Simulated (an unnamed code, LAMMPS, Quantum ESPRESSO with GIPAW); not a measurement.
# From 17O NMR to local structure in Si3Al4Li2H2O14

The model is a hydrous aluminosilicate glass of 25 atoms, Si3Al4Li2H2O14, relaxed by DFT. Its 17O parameters were calculated by GIPAW (PBE, shifts against liquid water), field gradients by PAW.

Simulated spectrum: 17O fast MAS, 11.7 T (67.6 MHz), central transition to second order, lines broadened by 8 ppm; rigid lattice, with dipolar and J couplings and satellite transitions left out.

δ (ppm), intensity and a bar:
```
      117       0.00 
      106       0.00 
       96       0.00 
       86       0.00 
       75       0.01 
       65       0.07 ##
       55       0.20 ######
       44       0.44 #############
       34       0.96 #############################
       31       1.00 ##############################
       24       0.73 ######################
       13       0.44 #############
        3       0.29 #########
       -7       0.16 #####
      -18       0.10 ###
      -28       0.07 ##
      -39       0.05 ##
      -49       0.05 ##
      -59       0.06 ##
      -70       0.05 ##
      -80       0.04 #
      -90       0.03 #
     -101       0.03 #
     -111       0.04 #
     -121       0.02 #
     -132       0.02 
     -142       0.01 
     -152       0.01 
     -163       0.00 
     -173       0.00 
     -183       0.00 
     -194       0.00 
     -204       0.00 
     -215       0.00 
     -225       0.00 
     -235       0.00 
     -245       0.00
```

Well-separated maxima, weaker and overlapping ones left out (ppm: height): 31: 1.00.

```
line  δ_iso (ppm)  span on the shift scale (ppm)  |C_Q| (MHz)   η_Q
   1         76.2                           45.0         5.36  0.57
   2         64.4                           36.0         3.08  0.88
   3         63.1                           24.8         3.94  0.74
   4         52.8                           35.7         3.81  0.66
   5         51.8                           56.1         5.61  0.41
   6         49.0                           53.8         4.80  0.25
   7         46.1                           64.9         4.58  0.41
   8         43.7                           42.7         2.31  0.78
   9         43.4                           48.8         3.98  0.41
  10         41.6                           59.8         2.96  0.60
  11         37.2                           68.0         4.14  0.71
  12         36.1                           33.1         2.22  0.60
  13         28.3                           49.7         7.14  0.54
  14          0.1                           27.2         7.71  0.45
```

Which structural unit stands behind each line?

In the model: O on 3 (AlSiSi): line 1; bridging Al-O-Si: lines 2, 3, 4, 7, 9, 11; bridging Si-O-Si: line 5; O on 3 (AlAlSi): line 6; bridging Al-O-Al: lines 8, 10, 12; Si-OH: line 13; Al-OH: line 14. Some classes lie closer than the error of the calculation, or overlap, so these parameters alone don't settle every line.

```
atom      surroundings    further  mean bond (Å)  bridge angle (°)  δ_iso (ppm)
 O12   O on 3 (AlSiSi)          -          1.796                 -         76.2
 O16  bridging Al-O-Si  near 1 Li          1.701               114         64.4
 O25  bridging Al-O-Si          -          1.681               117         63.1
 O23  bridging Al-O-Si          -          1.685               122         52.8
 O22  bridging Si-O-Si          -          1.630               129         51.8
 O18   O on 3 (AlAlSi)          -          1.819                 -         49.0
 O20  bridging Al-O-Si  near 1 Li          1.680               156         46.1
 O21  bridging Al-O-Al  near 1 Li          1.724               135         43.7
 O19  bridging Al-O-Si  near 1 Li          1.713               117         43.4
 O14  bridging Al-O-Al          -          1.750               106         41.6
 O17  bridging Al-O-Si          -          1.666               153         37.2
 O13  bridging Al-O-Al  near 2 Li          1.766               119         36.1
 O24             Si-OH          -          1.618                 -         28.3
 O15             Al-OH  near 1 Li          1.775                 -          0.1
```

Al-O-Si bridges have a mean P_Q of 4.2 MHz and Si-O-Si bridges 5.8 MHz, the drop that parts them in ¹⁷O MQMAS. The shares of structural units belong to this one small cell, cooled at 100 K/ps, and are not those of a real glass. The protons were placed by hand on the quenched network, which was not melted with them. In tests on four oxide crystals this set-up gave field gradients 4 to 9 % above those of a second PAW code at oxygen, and 6 % below at Al in corundum. The k mesh (2×2×2, shifted) is coarse and was not converged for this cell. The reference line of 17O has a scatter of 5.0 ppm.

Measured cost of this study's runs, whether or not they are used above (PBE, Li2Al4Si3H2O14, 25 atoms, k-mesh 2×2×2), on shared hosts:

| program | run | cutoff | hardware | wall time |
| --- | --- | --- | --- | --- |
| unnamed code | SCF and fields at the nuclei | 420 eV | 4 threads of Arm Neoverse V1 | 5.8 s |

Each time is that of one step. Some steps read the files of earlier runs, which need not all be listed here.

[Logs are printed without paths, hosts, clocks, repeated set-up lines and the standing remarks that a program may print on its own settings, such as how far it seeks lower states.]

[Hosts, paths, dates, database ids (printed as entryN), source tags and the programs' standing remarks are cut or masked in the printed files.]

[Where a shifted k mesh is named, it is that of the shielding runs; field gradients and relaxations by the unnamed code can have run on the unshifted mesh.]

[This study's Quantum ESPRESSO runs used a patched development version (8.0dev).]
